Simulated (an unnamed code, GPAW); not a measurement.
# 2H-MoSSe monolayer in an electric field, part 2 of 2

How does 2H-MoSSe monolayer screen a perpendicular field?

GPAW 26.7.0 and the unnamed code; unnamed-code plane waves; layer without images along its normal, relaxation of atoms and in-plane cell (the session's first sound run).

So far, dipole along the normal (e·Å): step 3 (the slab's potential) -0.0381.

## (4) Field on

Level of this step: GPAW, PAW setups; slab in vacuum (GPAW).

A uniform field along the normal polarises the slab; the atoms stay fixed, so this is the electronic response alone.

run.py reads:

```python
import json
import numpy as np
from ase import Atoms
from gpaw import GPAW, PW
from gpaw.external import ConstantElectricField

slab = Atoms(
    ['Se', 'Mo', 'S'],
    positions=[
        [-0.00000, 1.87714, 9.00000],
        [0.00000, -0.00000, 10.70387],
        [-0.00000, 1.87714, 12.23206]],
    cell=[[3.25131, 0.0, 0.0], [-1.62565, 2.81571, 0.0], [0.0, 0.0, 21.2321]],
    pbc=[True, True, False])

slab.calc = GPAW(mode=PW(400), xc='PBE', kpts={'size': (12, 12, 1), 'gamma': True},
                 occupations={'name': 'fermi-dirac', 'width': 0.05}, nbands='160%',
                 convergence={'density': 1e-05}, maxiter=200,
                 poissonsolver={'dipolelayer': 'xy'},
                 external=ConstantElectricField(-0.2, [0, 0, 1]),
                 symmetry={'tolerance': 1e-3}, txt='slab.txt')
result = {}
energy = slab.get_potential_energy()
fermi = slab.calc.get_fermi_level()
v = slab.calc.get_electrostatic_potential().mean((0, 1)) - fermi
n = slab.calc.get_pseudo_density().mean((0, 1))
L = slab.cell[2, 2]
z = np.arange(len(v)) * L / len(v)
low, high = slab.positions[:, 2].min(), slab.positions[:, 2].max()
below, above = np.interp([low - 6.8, high + 6.8], z, v)
slopes = [np.interp(x, z, np.gradient(v, z)) for x in (low - 6.8, high + 6.8)]
eps = np.array([[slab.calc.get_eigenvalues(k, s) for k in range(len(slab.calc.get_ibz_k_points()))]
                for s in range(slab.calc.get_number_of_spins())]) - fermi
top, bottom = eps[eps < 0].max(), eps[eps > 0].min()
dipole = slab.get_dipole_moment()[2]
print(f'energy {energy:.4f} eV, Fermi level {fermi:.4f} eV, dipole {dipole:.5f} e A')
print(f'potential 6.8 A off the faces, from the Fermi level: lower {below:.4f} eV, upper {above:.4f} eV')
print(f'slope of the potential there: lower {slopes[0]:.5f}, upper {slopes[1]:.5f} eV/A')
print(f'nearest levels on the mesh: {top:.4f} and {bottom:.4f} eV')
print('magnetic moment', round(slab.get_magnetic_moment(), 3))
result.update(energy=energy, fermi=fermi, dipole=dipole, below=below, above=above, slopes=slopes, edges=[top, bottom],
              z=z.tolist(), v=v.tolist(), n=n.tolist(), positions=slab.positions.tolist(),
              forces=slab.get_forces(apply_constraint=False).tolist(), moments=slab.get_magnetic_moments().tolist())
json.dump(result, open('result.json', 'w'))
```

On the command line:

```
$ OMP_NUM_THREADS=1 OPENBLAS_NUM_THREADS=1 python run.py
```

What it wrote:

```text
energy -21.1512 eV, Fermi level -0.9340 eV, dipole -0.09220 e A
potential 6.8 A off the faces, from the Fermi level: lower 3.9423 eV, upper 5.7646 eV
slope of the potential there: lower -0.00002, upper 0.00003 eV/A
nearest levels on the mesh: -0.7994 and 0.7499 eV
magnetic moment 0.0
```

This step gave:

| Property | Result |
| --- | --- |
| dipole along the normal | -0.09220 e·Å |
| levels nearest the Fermi level on the mesh | -0.7994, 0.7499 eV from the Fermi level |
| potential below the slab, the applied field's own ramp left out | 3.942 eV from the Fermi level |
| potential above the slab, the applied field's own ramp left out | 5.765 eV from the Fermi level |

Table of electrostatic potential energy of an electron (without an applied field's), less the Fermi level, planar mean by z:

```csv
z (Å),"electrostatic potential energy of an electron (without an applied field's), less the Fermi level, planar mean (eV)"
0.0,4.85
0.5,3.94
1.0,3.94
1.5,3.94
2.0,3.94
2.5,3.94
3.0,3.94
3.5,3.94
4.0,3.94
4.5,3.94
5.0,3.94
5.5,3.94
6.0,3.94
6.5,3.91
7.0,3.81
7.5,3.34
8.0,1.20
8.5,-7.63
9.0,-22.1
9.5,-9.27
10.0,-7.05
10.5,-19.4
11.0,-16.8
11.5,-6.38
12.0,-14.0
12.5,-11.5
13.0,1.35
13.5,4.81
14.0,5.56
14.5,5.72
15.0,5.75
15.5,5.76
16.0,5.76
16.5,5.76
17.0,5.76
17.5,5.76
18.0,5.76
18.5,5.76
19.0,5.76
19.5,5.76
20.0,5.76
20.5,5.76
21.0,5.44
```

The dipole is now -0.0922 e Å, against -0.038 in the run without a field.

## (5) In a field

Edit run.py of step 4 so:

```diff
@@ -19,3 +19,3 @@
                  poissonsolver={'dipolelayer': 'xy'},
-                 external=ConstantElectricField(-0.2, [0, 0, 1]),
+                 external=ConstantElectricField(-0.1, [0, 0, 1]),
                  symmetry={'tolerance': 1e-3}, txt='slab.txt')
```

What it wrote:

```text
energy -21.1433 eV, Fermi level -0.9365 eV, dipole -0.06522 e A
potential 6.8 A off the faces, from the Fermi level: lower 4.2129 eV, upper 5.5019 eV
slope of the potential there: lower -0.00002, upper 0.00003 eV/A
nearest levels on the mesh: -0.7978 and 0.7479 eV
magnetic moment 0.0
```

Numbers from this step:

| Quantity | Value |
| --- | --- |
| dipole along the normal | -0.06522 e·Å |
| levels nearest the Fermi level on the mesh | -0.7978, 0.7479 eV from the Fermi level |
| potential below the slab, the applied field's own ramp left out | 4.213 eV from the Fermi level |
| potential above the slab, the applied field's own ramp left out | 5.502 eV from the Fermi level |

The electrostatic potential energy of an electron (without an applied field's), less the Fermi level, planar mean by z:

```csv
z (Å),"electrostatic potential energy of an electron (without an applied field's), less the Fermi level, planar mean (eV)"
0.0,4.86
0.5,4.21
1.0,4.21
1.5,4.21
2.0,4.21
2.5,4.21
3.0,4.21
3.5,4.21
4.0,4.21
4.5,4.21
5.0,4.21
5.5,4.21
6.0,4.21
6.5,4.18
7.0,4.08
7.5,3.60
8.0,1.44
8.5,-7.44
9.0,-21.9
9.5,-9.16
10.0,-6.99
10.5,-19.4
11.0,-16.9
11.5,-6.47
12.0,-14.1
12.5,-11.7
13.0,1.13
13.5,4.57
14.0,5.30
14.5,5.46
15.0,5.49
15.5,5.50
16.0,5.50
16.5,5.50
17.0,5.50
17.5,5.50
18.0,5.50
18.5,5.50
19.0,5.50
19.5,5.50
20.0,5.50
20.5,5.50
21.0,5.27
```

The dipole is now -0.0652 e Å, against -0.038 in the run without a field.

## (6) In a field

Edit run.py of step 5 so:

```diff
@@ -19,3 +19,3 @@
                  poissonsolver={'dipolelayer': 'xy'},
-                 external=ConstantElectricField(-0.1, [0, 0, 1]),
+                 external=ConstantElectricField(-0.05, [0, 0, 1]),
                  symmetry={'tolerance': 1e-3}, txt='slab.txt')
```

What it wrote:

```text
energy -21.1404 eV, Fermi level -0.9376 eV, dipole -0.05174 e A
potential 6.8 A off the faces, from the Fermi level: lower 4.3481 eV, upper 5.3707 eV
slope of the potential there: lower -0.00002, upper 0.00003 eV/A
nearest levels on the mesh: -0.7956 and 0.7462 eV
magnetic moment 0.0
```

## (7) Field on

Edit run.py of step 6 so:

```diff
@@ -19,3 +19,3 @@
                  poissonsolver={'dipolelayer': 'xy'},
-                 external=ConstantElectricField(-0.05, [0, 0, 1]),
+                 external=ConstantElectricField(0.05, [0, 0, 1]),
                  symmetry={'tolerance': 1e-3}, txt='slab.txt')
```

What it wrote:

```text
energy -21.1365 eV, Fermi level -0.9410 eV, dipole -0.02476 e A
potential 6.8 A off the faces, from the Fermi level: lower 4.6201 eV, upper 5.1094 eV
slope of the potential there: lower -0.00002, upper 0.00003 eV/A
nearest levels on the mesh: -0.7902 and 0.7439 eV
magnetic moment 0.0
```

## (8) Field on

Edit run.py of step 7 so:

```diff
@@ -19,3 +19,3 @@
                  poissonsolver={'dipolelayer': 'xy'},
-                 external=ConstantElectricField(0.05, [0, 0, 1]),
+                 external=ConstantElectricField(0.1, [0, 0, 1]),
                  symmetry={'tolerance': 1e-3}, txt='slab.txt')
```

What it wrote:

```text
energy -21.1356 eV, Fermi level -0.9433 eV, dipole -0.01126 e A
potential 6.8 A off the faces, from the Fermi level: lower 4.7569 eV, upper 4.9794 eV
slope of the potential there: lower -0.00002, upper 0.00003 eV/A
nearest levels on the mesh: -0.7874 and 0.7429 eV
magnetic moment 0.0
```

Table of electrostatic potential energy of an electron (without an applied field's), less the Fermi level, planar mean by z:

z (Å), electrostatic potential energy of an electron (without an applied field's), less the Fermi level, planar mean (eV) and a bar from the least value:
```
      0.0        4.9 ##############################
      0.5        4.8 ##############################
      1.0        4.8 ##############################
      1.5        4.8 ##############################
      2.0        4.8 ##############################
      2.5        4.8 ##############################
      3.0        4.8 ##############################
      3.5        4.8 ##############################
      4.0        4.8 ##############################
      4.5        4.8 ##############################
      5.0        4.8 ##############################
      5.5        4.8 ##############################
      6.0        4.7 ##############################
      6.5        4.7 ##############################
      7.0        4.6 ##############################
      7.5        4.1 #############################
      8.0        1.9 ###########################
      8.5       -7.0 ################
      9.0      -21.6 
      9.5       -9.0 ##############
     10.0       -6.9 #################
     10.5      -19.3 ###
     11.0      -17.0 #####
     11.5       -6.6 #################
     12.0      -14.4 ########
     12.5      -12.0 ###########
     13.0        0.7 #########################
     13.5        4.1 #############################
     14.0        4.8 ##############################
     14.5        4.9 ##############################
     15.0        5.0 ##############################
     15.5        5.0 ##############################
     16.0        5.0 ##############################
     16.5        5.0 ##############################
     17.0        5.0 ##############################
     17.5        5.0 ##############################
     18.0        5.0 ##############################
     18.5        5.0 ##############################
     19.0        5.0 ##############################
     19.5        5.0 ##############################
     20.0        5.0 ##############################
     20.5        5.0 ##############################
     21.0        4.9 ##############################
```

The dipole is now -0.0113 e Å, against -0.038 in the run without a field.

## (9) In a field

Edit run.py of step 8 so:

```diff
@@ -19,3 +19,3 @@
                  poissonsolver={'dipolelayer': 'xy'},
-                 external=ConstantElectricField(0.1, [0, 0, 1]),
+                 external=ConstantElectricField(0.2, [0, 0, 1]),
                  symmetry={'tolerance': 1e-3}, txt='slab.txt')
```

What it wrote:

```text
energy -21.1359 eV, Fermi level -0.9480 eV, dipole 0.01574 e A
potential 6.8 A off the faces, from the Fermi level: lower 5.0311 eV, upper 4.7199 eV
slope of the potential there: lower -0.00002, upper 0.00003 eV/A
nearest levels on the mesh: -0.7820 and 0.7404 eV
magnetic moment 0.0
```

Table of electrostatic potential energy of an electron (without an applied field's), less the Fermi level, planar mean by z:

z (Å), electrostatic potential energy of an electron (without an applied field's), less the Fermi level, planar mean (eV) and a bar from the least value:
```
      0.0        4.9 ##############################
      0.5        5.0 ##############################
      1.0        5.0 ##############################
      1.5        5.0 ##############################
      2.0        5.0 ##############################
      2.5        5.0 ##############################
      3.0        5.0 ##############################
      3.5        5.0 ##############################
      4.0        5.0 ##############################
      4.5        5.0 ##############################
      5.0        5.0 ##############################
      5.5        5.0 ##############################
      6.0        5.0 ##############################
      6.5        5.0 ##############################
      7.0        4.9 ##############################
      7.5        4.4 #############################
      8.0        2.1 ###########################
      8.5       -6.8 #################
      9.0      -21.5 
      9.5       -8.8 ##############
     10.0       -6.8 #################
     10.5      -19.3 ##
     11.0      -17.0 #####
     11.5       -6.7 #################
     12.0      -14.5 ########
     12.5      -12.2 ##########
     13.0        0.5 #########################
     13.5        3.8 #############################
     14.0        4.5 #############################
     14.5        4.7 ##############################
     15.0        4.7 ##############################
     15.5        4.7 ##############################
     16.0        4.7 ##############################
     16.5        4.7 ##############################
     17.0        4.7 ##############################
     17.5        4.7 ##############################
     18.0        4.7 ##############################
     18.5        4.7 ##############################
     19.0        4.7 ##############################
     19.5        4.7 ##############################
     20.0        4.7 ##############################
     20.5        4.7 ##############################
     21.0        4.8 ##############################
```

The dipole is now 0.0157 e Å, against -0.038 in the run without a field.

## (10) In a field

Edit run.py of step 9 so:

```diff
@@ -19,3 +19,3 @@
                  poissonsolver={'dipolelayer': 'xy'},
-                 external=ConstantElectricField(0.2, [0, 0, 1]),
+                 external=ConstantElectricField(0.3, [0, 0, 1]),
                  symmetry={'tolerance': 1e-3}, txt='slab.txt')
```

What it wrote:

```text
energy -21.1388 eV, Fermi level -0.9535 eV, dipole 0.04277 e A
potential 6.8 A off the faces, from the Fermi level: lower 5.3067 eV, upper 4.4612 eV
slope of the potential there: lower -0.00002, upper 0.00003 eV/A
nearest levels on the mesh: -0.7767 and 0.7378 eV
magnetic moment 0.0
```

The dipole is now 0.0428 e Å, against -0.038 in the run without a field.

## (11) The series

The members are put on one axis.

This step: induced dipole against applied field (GPAW 26.7.0).

The dipole along the normal by field:

| field (V/Å) | dipole along the normal (e·Å) |
| --- | --- |
| -0.200 | -0.0922 |
| -0.100 | -0.0652 |
| -0.050 | -0.0517 |
| 0.000 | -0.0381 |
| 0.050 | -0.0248 |
| 0.100 | -0.0113 |
| 0.200 | 0.0157 |
| 0.300 | 0.0428 |

## (12) A changed run

One more run, with changed settings.

This step: GPAW, PAW setups; slab in vacuum (GPAW 26.7.0).

Edit run.py of step 10 so:

```diff
@@ -4,3 +4,2 @@
 from gpaw import GPAW, PW
-from gpaw.external import ConstantElectricField
 
@@ -15,7 +14,6 @@
 
-slab.calc = GPAW(mode=PW(400), xc='PBE', kpts={'size': (12, 12, 1), 'gamma': True},
+slab.calc = GPAW(mode=PW(400), xc='PBE', kpts={'size': (1, 1, 1), 'gamma': True},
                  occupations={'name': 'fermi-dirac', 'width': 0.05}, nbands='160%',
-                 convergence={'density': 1e-05}, maxiter=200,
+                 convergence={'density': 1e-05}, maxiter=100,
                  poissonsolver={'dipolelayer': 'xy'},
-                 external=ConstantElectricField(0.3, [0, 0, 1]),
                  symmetry={'tolerance': 1e-3}, txt='slab.txt')
```

What it wrote:

```text
energy -12.8913 eV, Fermi level -0.7956 eV, dipole -0.05584 e A
potential 6.8 A off the faces, from the Fermi level: lower 4.6818 eV, upper 5.7880 eV
slope of the potential there: lower -0.00002, upper 0.00004 eV/A
nearest levels on the mesh: -1.0978 and 1.1283 eV
magnetic moment 0.0
```

The run finished. A setting was moved off its sound value on purpose, so it serves as a test and not as the result.

The fault put into the input: one k-point (kpts = [1, 1]).

Side by side:

```csv
quantity,this run,sound run,difference
dipole along the normal (e·Å),-0.055845,-0.038126,-0.0177
upper work function (eV),5.7880,5.2402,0.548
lower work function (eV),4.6818,4.4843,0.198
upper ionisation energy (eV),6.8858,6.0328,0.853
```

The two runs differ clearly in the dipole along the normal: -0.0558 e·Å against -0.0381 e·Å.

## (13) What came out

| Quantity | Value |
| --- | --- |
| work function, upper and lower face (Fermi level placed in the gap by the smearing) | 5.240 and 4.484 eV |
| ionisation energy from the upper face (highest filled level on the mesh) | 6.03 eV |
| electron affinity from the upper face (lowest empty Kohn-Sham level on the mesh) | 4.49 eV |
| dipole along the normal | -0.0381 e Å |
| induced dipole per field | 0.270 e Å per V/Å |
| out-of-plane polarisability per area, α/(ε0 A) | 5.34 Å |

In words: The field induces 0.270 e Å per V/Å, a polarisable thickness α/(ε0 A) of 5.34 Å beside 3.23 Å between the outermost nuclei. A perfect conductor would give the distance between its two image planes; a dielectric of thickness t gives t(1 - 1/ε). The two faces differ by 0.76 eV, the step that the slab's dipole makes (e p/(ε0 A) gives 0.75 eV), so the dipole layer is needed. The levels nearest the Fermi level on the mesh lie 1.54 eV apart, so the slab is gapped there: the smearing puts the Fermi level inside the gap, and from either face the ionisation energy is the work function plus 0.79 eV. Both are Kohn-Sham levels on the mesh, and semilocal gaps are too small, so the affinity tends to come out too large and the ionisation energy too small. The induced dipole is linear in the field over this range. The layer's cell and atoms come from the relaxation; spin-orbit coupling and temperature are left out.

[Logs are printed without paths, hosts, clocks, repeated set-up lines and the standing remarks that a program may print on its own settings, such as how far it seeks lower states.]

[Hosts, paths, dates, database ids (printed as entryN), source tags and the programs' standing remarks are cut or masked in the printed files.]
